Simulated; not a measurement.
# Si_i (4-fold void) (+1) in a 54-atom cell of SiC (F-43m), part 2 of 2

Aim: the structure, spin and electronic states of Si_i (4-fold void) in SiC (F-43m) with charge +1. The model is a cell of 54 host atoms with 1 Si put in.

Plane-wave PAW DFT, r2SCAN and PBEsol; relaxation and single points of a defect supercell at fixed charge in a uniform background.

So far. Step 2 (Geometry, r2SCAN): Among the atoms that came to bonding distance: Si21–Si5 2.39 Å (from 3.08); Si21–Si23 2.24 Å (from 3.08); Si21–Si35 2.39 Å (from 3.08).

### 3. Levels and charges at this geometry

Level of this step: plane-wave PAW DFT, r2SCAN; single point of a charged defect supercell on the structure relaxed with r2SCAN; PAW set soft_1.

This run also reports how far each state near the gap is spread, and the spin density at the nuclei.

Contents of qp1_M1.point/input.yaml:

```yaml
crystal:
  checkpoint: "../qp1_M1.relax.run"
  host: checkpoint
total_charge: 1
basis:
  ecutwfc: 500
  xc_grid: 2
hamiltonian:
  xc: r2scan
  pseudopotentials: { kind: paw, paw: { folder: soft_1 } }
kpoints:
  mp_grid: { grid: [2, 2, 2], shift: [0.5, 0.5, 0.5] }
magnetization:
  spin_polarized: true
  initial_magnetization: 1
  spin_locking: { lock_magnetization: hard }
scf:
  occupations: { method: fixed }
  max_iter: 100
output:
  forces: true
  eigenvalues: true
  charged_corrections:
    epsilon: 7.06
    static_epsilon: 10.43
    defect_position: [0.25, 0.916667, 0.25]
  eigenstates: { localisation: true }
  populations: true
  efg: {}
checkpoint:
  read: "../qp1_M1.relax.run"
  write: "../qp1_M1.point.run"
  compress: false
  write_wavefunctions: false
  write_every: 100000
```

Launch:

```sh
$ dft run input.yaml --threads 4 --pin off --max-ram 7536MiB --backend cpu --events-out ev --progress --plain --runs-dir out
```

Numbers of over 12 decimals in the logs are rounded to 6 here.

The log of the run:

```text
[...]
crystal.checkpoint: the structure is that of <dir>, a `relax` run, at its step 14: its result, under r2scan at a charge of 1 e; 55 atoms read, 0 with a starting moment; crystal.structure_sha256 for this input is
[...]
Crystal: 55 atoms, lattice volume = 558.142 Å³
Basis set: ecut = 500 eV, 14163 PW (Γ), exchange–correlation on 144×144×144 points (8 copies of the dense FFT grid, shifted against one another)
Bands: 165, of which v1, the nominal top of the filled ones, is band 110 counted from 1 (109 counted from 0)
Symmetry: 1 space group operations
[...]
k-points: 4 of 8 (time reversal used)
[...]
Stability of the state it starts from, as read at its close in the collinear treatment: not read, because the mixer in use, unlike msr1, does not test its closes by its own steps (another_mixer); its run was given moments
Starting moments: Σ|m| = 1 μB on 55 of 55 sites; this step starts from the density that it was given
[...]
SCF iter   1: F=—  HF=-24706.413053 eV  |F-HF|=—  |Δ(HF+E_count)|=         —  Δρ=4.18e-7 (↑4.14e-7 ↓4.18e-7)  dr2=2.59e-9  dr2_τ=1.30e-11  dr2_m=9.91e-12  M=1.000 μB ∫|m|=1.120 μB  β_m=1.20  ethr=3.74e-12  ⟨swp⟩=3.5  Hψ=3083  notcnv=0
[...]
SCF iter   2: F=-24706.413053 eV  HF=-24706.413053 eV  |F-HF|=7.39e-10  |Δ(HF+E_count)|=  6.62e-10  Δρ=3.15e-7 (↑3.13e-7 ↓3.15e-7)  dr2=1.51e-9  dr2_τ=7.21e-12  dr2_m=7.79e-13  M=1.000 μB ∫|m|=1.120 μB  ethr=1.18e-12  ⟨swp⟩=2.0  Hψ=1796  notcnv=0
SCF 1 converged in 2 iterations: F = -24706.413053 eV  dr2 = 1.51e-9
[...]
this state was not tested for a lower state beside it, because the mixer in use, unlike msr1, does not test its closes by its own steps (another_mixer; see scf.mixing.algorithm and scf.lower_state_search)
SCF converged after 2 iterations
Magnetization: 1.0000 μB (110.0000 up, 109.0000 down)
Absolute magnetization: 1.1217 μB (∫|ρ↑−ρ↓|, with the PAW one-centre terms)
[...]
Per-site moments (μB) at R_I (Å): [(0.00249947, 0.770312), (0.034115, 0.774777), (0.00662859, 0.764256), [... 52 left out ...]
Free energy (F): -24706.413053 eV
[...]
Internal energy: -24706.413053 eV  (E = F + TS)
E sigma→0 (E₀):  -24706.413053 eV
Fermi energy:    11.140853 (↑ 11.140853, ↓ 10.882041) eV
[...]
--- Forces (eV/Å), atoms counted from 1 ---
  atom   1  Si    -0.00101770    -0.01048421     0.00511574
  atom   2  C     -0.00006494     0.00079776     0.00110396
  atom   3  Si     0.01281566    -0.00819579     0.00094121
  atom   4  C     -0.00083872    -0.00309068     0.00219508
  [... 11 atoms left out ...]
  atom  16  C     -0.00067587    -0.00005915     0.00084845
  [... 2 atoms left out ...]
  atom  19  Si    -0.00800197    -0.00822579     0.01539978
  atom  20  C      0.00509711     0.00485884    -0.00682299
  [... 11 atoms left out ...]
  atom  32  C      0.00178238    -0.00081470     0.00140206
  atom  33  Si    -0.00741469     0.01357798     0.00040613
  atom  34  C     -0.00395136    -0.00038002     0.00238879
  [... 20 atoms left out ...]
  atom  55  Si     0.00738339     0.01078754     0.01195231
  max |Σ_I F_I| component: 3.70e-3 eV/Å
--- PAW observables at the nuclei: V_zz in 10²¹ V/m², potentials from the cell's mean, atoms counted from 1 ---
  [... 2 lines on atoms farther from the defect left out ...]
  atom   2  C  V_zz =    -0.516197   η = 0.2567   by run symmetry: allowed
            electrostatic potential = -418.669614 V   contact ρ = 865.790281 e/Å³   contact ρ_s (e/Å³): all electrons +0.133324, valence +0.167284
  atom   3  Si V_zz =    +3.824367   η = 0.5358   by run symmetry: allowed
[...]
atom   4  C  V_zz =    -1.566463   η = 0.6776   by run symmetry: allowed
[...]
atom  16  C  V_zz =    -0.162701   η = 0.1325   by run symmetry: allowed
[...]
atom  19  Si V_zz =    -3.648009   η = 0.2490   by run symmetry: allowed
[...]
atom  20  C  V_zz =    +1.162496   η = 0.3197   by run symmetry: allowed
[...]
atom  32  C  V_zz =    -0.515827   η = 0.2560   by run symmetry: allowed
[...]
atom  33  Si V_zz =    +3.820934   η = 0.5349   by run symmetry: allowed
[...]
atom  34  C  V_zz =    -1.566436   η = 0.6780   by run symmetry: allowed
[...]
atom  55  Si V_zz =    +7.514200   η = 0.5432   by run symmetry: allowed
[...]
--- Charged-cell corrections in eV (Makov–Payne, q = +1.000 e, ε = 7.060 of the electrons, 10.430 with the ions) ---
[...]
E_corr1          = +0.357746  (monopole, q²α_M/2εL)
  F Makov-Payne    = n/a  (the rows are of the electrons' constant alone; dft place-levels tells what screens the charge)
[...]
--- Band table (eV; the first three rows and the last of 8) ---
[...]
[... further k-points left out ...]
--- Löwdin populations: 55 sites ---
  site symbol       q [e]    m [muB]
     0     Si      2.9408     0.0004
     1      C      4.9394     0.0497
     2     Si      2.9512     0.0116
     3      C      4.8877     0.0248
  [... 11 atoms left out ...]
    15      C      4.9636     0.0245
  [... 2 atoms left out ...]
    18     Si      2.9438     0.0009
    19      C      4.9630     0.0246
  [... 11 atoms left out ...]
    31      C      4.9395     0.0497
    32     Si      2.9512     0.0116
    33      C      4.8877     0.0248
  [... 20 atoms left out ...]
    54     Si      3.1226     0.3077
  spilling = 0.011528 (of n_electrons = 219.000000)
```

Elapsed: 43 s, on 4 threads of Arm Neoverse V2, shared host; peak memory 2.7 GiB.

States next to the filling edge at the first k-point, on the run's own zero (eigenstates.tsv). The participation number counts the atoms that a state is spread over, of 55; bands count from 0.

```csv
spin,band,energy (eV),occupation,participation,largest share on,share
down,103,8.954,1.00,40.2,C32,0.04
down,104,8.959,1.00,37.3,C22,0.06
down,105,9.049,1.00,28.5,C24,0.09
down,106,9.478,1.00,37.6,C48,0.04
down,107,9.525,1.00,39.4,C48,0.04
down,108,10.719,1.00,15.7,Si21,0.20
down,109,11.322,0.00,14.7,Si55,0.21
down,110,12.556,0.00,48.8,Si19,0.04
down,111,12.572,0.00,49.3,Si15,0.03
down,112,12.781,0.00,44.1,Si21,0.04
down,113,13.098,0.00,49.3,Si55,0.04
up,104,8.937,1.00,36.6,C22,0.06
up,105,9.017,1.00,29.5,C24,0.09
up,106,9.458,1.00,37.3,C48,0.05
up,107,9.502,1.00,39.0,C48,0.04
up,108,10.311,1.00,18.4,Si55,0.15
up,109,10.728,1.00,16.7,Si21,0.16
up,110,12.515,0.00,48.9,Si19,0.04
up,111,12.550,0.00,49.5,Si15,0.03
up,112,12.726,0.00,41.5,Si21,0.05
up,113,13.054,0.00,48.4,Si55,0.04
up,114,13.067,0.00,45.1,Si55,0.06
```

Under r2SCAN at the first k-point of a 2×2×2 shifted mesh, the highest filled state is spin up, spread over 17 of 55 atoms, and the lowest empty one, 0.59 eV above it, is spin down, spread over 15 of 55 atoms.

Löwdin populations of the atoms near the centre, and their excess over far atoms of the same element, which can also hold differences between inequivalent host sites (the log counts sites from 0):

```csv
atom,distance from the centre (Å),electrons,excess
Si55,0.80,3.123,0.195
Si33,1.91,2.951,0.024
Si3,1.92,2.951,0.024
Si19,2.07,2.944,0.016
C34,2.13,4.888,-0.078
C4,2.14,4.888,-0.078
C32,2.23,4.940,-0.026
C2,2.24,4.939,-0.026
```

The largest moments in the atoms' spheres: Si55 0.07, Si21 0.04, C2 0.03, C32 0.03, C36 0.02, C6 0.02 μB.

Contact couplings A = (2/3) μ0 ge μB gN μN ρs / (2S h), for each element's most abundant magnetic isotope:

```csv
atom,isotope,distance from the centre (Å),contact spin density (e/Å³),A (MHz)
Si55,29Si,0.80,4.04,-532.2
Si21,29Si,2.65,2.21,-291.2
Si3,29Si,1.92,0.194,-25.6
Si33,29Si,1.91,0.194,-25.6
Si19,29Si,2.07,0.174,-22.9
C2,13C,2.24,0.133,22.2
C32,13C,2.23,0.133,22.2
C28,13C,3.75,0.123,20.5
C40,13C,3.77,0.123,20.5
C16,13C,2.24,0.121,20.1
```

### 4. Levels and charges at this geometry, PBEsol

PBEsol on the same structure is run to see how far the result rests on the functional, though not on the errors that semilocal functionals share. This run also reports how far each state near the gap is spread, and the spin density at the nuclei.

Contents of qp1_M1.pbesol/input.yaml:

```yaml
crystal:
  checkpoint: "../qp1_M1.relax.run"
  host: checkpoint
total_charge: 1
basis:
  ecutwfc: 420
  xc_grid: 2
hamiltonian:
  xc: pbesol
  pseudopotentials: { kind: paw, paw: { folder: soft_1 }, xc_functional: pbe }
kpoints:
  mp_grid: { grid: [2, 2, 2], shift: [0.5, 0.5, 0.5] }
magnetization:
  spin_polarized: true
  initial_magnetization: 1
  spin_locking: { lock_magnetization: hard }
scf:
  occupations: { method: fermi_dirac, width: 0.01 }
  max_iter: 100
output:
  forces: true
  eigenvalues: true
  charged_corrections:
    epsilon: 7.06
    static_epsilon: 10.43
    defect_position: [0.25, 0.916667, 0.25]
  eigenstates: { localisation: true }
  populations: true
  efg: {}
  band_densities: [{ bands: [v1, v1] }, { bands: [c1, c1] }]
  write_density: true
  write_potential: true
  volumetric_format: npy
checkpoint:
  write: "../qp1_M1.pbesol.run"
  compress: false
  write_wavefunctions: false
  write_every: 100000
```

The log of the run:

```text
[...]
Crystal: 55 atoms, lattice volume = 558.142 Å³
Basis set: ecut = 420 eV, 10969 PW (Γ), exchange–correlation on 128×128×128 points (8 copies of the dense FFT grid, shifted against one another)
Bands: 165, of which v1, the nominal top of the filled ones, is band 110 counted from 1 (109 counted from 0)
Symmetry: 1 space group operations
[...]
k-points: 4 of 8 (time reversal used)
[...]
Starting moments: Σ|m| = 1 μB on 55 of 55 sites
[...]
SCF iter   1: F=—  HF=-24126.675501 eV  |F-HF|=—  |Δ(HF+E_count)|=         —  Δρ=7.36e-2 (↑7.34e-2 ↓7.36e-2)  dr2=1.48e2  dr2_m=4.68e-2  M=1.000 μB ∫|m|=1.001 μB  β_m=0.30  ethr=3.10e-3  ⟨swp⟩=6.5  Hψ=6382  notcnv=0  defer=215
[...]
--- Band table (eV; the first three rows and the last of 8) ---
[...]
[... further k-points left out ...]
--- Löwdin populations: 55 sites ---
  site symbol       q [e]    m [muB]
     0     Si      3.0040     0.0040
     1      C      4.8812     0.0420
     2     Si      3.0108     0.0152
     3      C      4.8351     0.0242
  [... 11 atoms left out ...]
    15      C      4.9041     0.0207
  [... 2 atoms left out ...]
    18     Si      3.0009     0.0065
    19      C      4.9048     0.0231
  [... 11 atoms left out ...]
    31      C      4.8812     0.0419
    32     Si      3.0108     0.0152
    33      C      4.8351     0.0242
  [... 20 atoms left out ...]
    54     Si      3.1656     0.2462
  spilling = 0.010959 (of n_electrons = 219.000000)
--- Band densities, each state counted as filled ---
  window                                       electrons  max residual (eV)  cut levels
  bands: [v1, v1]                    1.000000 + 1.000000             3.8e-4           0
  bands: [c1, c1]                    1.000000 + 1.000000             2.2e-4           0
[key lines of the parts left out:]
SCF converged after 11 iterations
Magnetization: 1.0000 μB (110.0000 up, 109.0000 down)
Free energy (F): -24079.026210 eV
Fermi energy:    11.003616 (↑ 11.485695, ↓ 10.785287) eV
```

It took 59 s on 4 threads; peak memory 2 GiB; 3.8 min of CPU time.

Under PBEsol at a 2×2×2 shifted mesh the largest force component on this structure is 0.25 eV/Å, so it isn't at rest in these settings.

The largest moments in the atoms' spheres: Si55 0.06, Si21 0.04, C2 0.03, C32 0.03, C36 0.02, C6 0.02 μB.

Isotropic hyperfine couplings from the contact spin densities (Fermi contact term with core polarisation, no dipolar part), the largest:

```csv
atom,isotope,distance from the centre (Å),contact spin density (e/Å³),A (MHz)
Si55,29Si,0.80,3.06,-403.3
Si21,29Si,2.65,2.25,-295.8
Si3,29Si,1.92,0.215,-28.2
Si33,29Si,1.91,0.214,-28.2
Si19,29Si,2.07,0.169,-22.2
```

Spin density in the ac plane at fractional y = 0.917, through the centre, with atoms of Si within 0.45 Å of it.

Ten even steps from '0' (0.00 e/Å³) to '9' (0.13 e/Å³), each cell a mean:
```
00000000000000000000000000
00000000000000000000000000
00000000000000000000000000
00000000000000000000000000
00000000000000000000000000
00000000000000000000000000
00000000000000000000000000
00000100000000000000000000
00002332000000000000000000
00002454200000000000000000
00001355310000000000000000
00000122110000000000000000
00000000000000000000000000
00000000000000000000000000
00000100110000000000000000
00012321010000000000000000
00013673000000000000000000
00002697200000000000000000
00000378520000000000000000
00000024520000000000000000
00000001110000000000000000
00000000000000000000000000
00000000000000000000000000
00000000000000000000000000
```
Columns run along a (9.2 Å), rows up along c (9.2 Å). Atoms in or near the plane, at fractional coordinates: Si at (0.30, 0.48), Si at (0.30, 0.25).

### 5. Results

```
charge                                                                 : +1
total moment                                                           : 1.00 μB, locked in the input
energy gained in the first finished relaxation of this state as set up : 9.37 eV, from the start as set up
largest displacement from the places given at the start (r2SCAN)       : 1.12 Å
neighbours of Si55 (r2SCAN)                                            : C 1.75, C 1.96, C 1.96, Si 2.11, Si 2.25, Si 2.43, Si 2.43 Å
highest filled state at the first k-point (r2SCAN, 2×2×2 shifted mesh) : spin up, spread over 17 of 55 atoms
lowest empty state at the first k-point (r2SCAN, 2×2×2 shifted mesh)   : 0.59 eV above it, spin down, spread over 15 of 55 atoms
largest contact hyperfine coupling (r2SCAN, 2×2×2 shifted mesh)        : -532 MHz (29Si, Si55)
states at the filling edge (PBEsol, 2×2×2 shifted mesh)                : highest filled above lowest empty
```

At charge +1 the cell relaxes by 9.37 eV from its start (a figure that depends in part on that start) in its first finished relaxation; after the last one (r2SCAN) atoms stand up to 1.12 Å from the places given at the start; at the first k-point (r2SCAN, 2×2×2 shifted mesh) the highest filled state is spread over 17 of 55 atoms and the lowest empty one lies 0.59 eV above it. The energy fell by 9.373 eV from the randomly displaced start; against the sites as typed, Si21 ends farthest off, by 1.12 Å, once the mean shift is taken out. Si55 ends 0.80 Å from where it was put, so the defect's name tells the start alone. Under PBEsol at a 2×2×2 shifted mesh, the highest filled level lies above the lowest empty one, over k-points or spin channels, under a smearing of 0.01 eV. What this leaves open (r2SCAN results): r2SCAN makes the gap too small and tends to spread out bound carriers.

[Logs are printed without paths, hosts, clocks, repeated set-up lines and the standing remarks that a program may print on its own settings, such as how far it seeks lower states.]

[Hosts, paths, dates, database ids (printed as entryN), source tags and the programs' standing remarks are cut or masked in the printed files.]

[A defect's name tells the site on which it was built; relaxed atoms can leave that site.]

[For some hosts the program warned that the k-mesh of the response run may be too coarse for force constants and the static dielectric constant; such warnings are not shown here.]
